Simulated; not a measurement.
### Convergence of a linear-scaling basis for twisted h-SiC/h-AlN monolayer on bilayer, 46.83° (114 atoms)

The cell holds 114 atoms: 38 Si, 38 C, 19 Al and 19 N. Its edges and angles: a = 13.578 Å, b = 13.578 Å, c = 18.580 Å, α = 90.0°, β = 90.0°, γ = 120.0°. It derives from SiC and AlN. h-SiC (a = 3.1 A) under h-AlN (a = 3.13 A), monolayer on bilayer, commensurate cell of 19 unit cells a layer, twist 46.83 deg, both strained to the mean lattice constant; facing atoms 3.19, 3.39 A apart; 12 A of vacuum; flat layers, displaced by a Gaussian of 0.01 A. Regions: layer 1, 38 atoms (19 Si and 19 C); layer 2, 38 atoms (19 Si and 19 C); layer 3, 38 atoms (19 Al and 19 N). Vacuum lies along c.

* method: Kohn-Sham DFT, PBE+D4, PAW (set soft_2), plane waves (and 2 further levels or steps)
* program: unnamed code
* settings of one run: cutoff 420 eV, 3×3×1 k-mesh, fixed occupations, threads 4, repeats 1×1×1, PAW set soft 2
* cost: 15 runs, 51 min in all on 4 threads of Arm Neoverse V1, shared host (the runs of this entry)
* notes: The program’s warnings: dispersion switch in reach, slots ram shed and xc potential rough in thin density. Between filled and empty levels lie 1.86 eV (on the run’s k-points); a semilocal functional tends to put such gaps too low. The geometry was built by rule, was displaced at random and isn’t relaxed at this level: its force components are 0.34 eV/Å r.m.s. Beside vacuum, support functions can miss their usual error bounds without a warning.
* free energy per atom: -449.4837 eV/atom
* r.m.s. force component: 0.3355 eV/Å
* spacing of highest filled and lowest empty level: 1.857 eV
* wall time of the 7 DFT runs: 51 min

Against plane waves at 420 eV, the forces differ by 0.22 meV/Å (0.065 %) with support functions medium, and by 0.18 meV/Å in the closest run (support functions medium, radius 4.35 Å). Differences between support functions and plane waves include what basis error the plane-wave run still has.

[Hosts, paths, dates, database ids (printed as entryN), source tags and the programs' standing remarks are cut or masked in the printed files.]
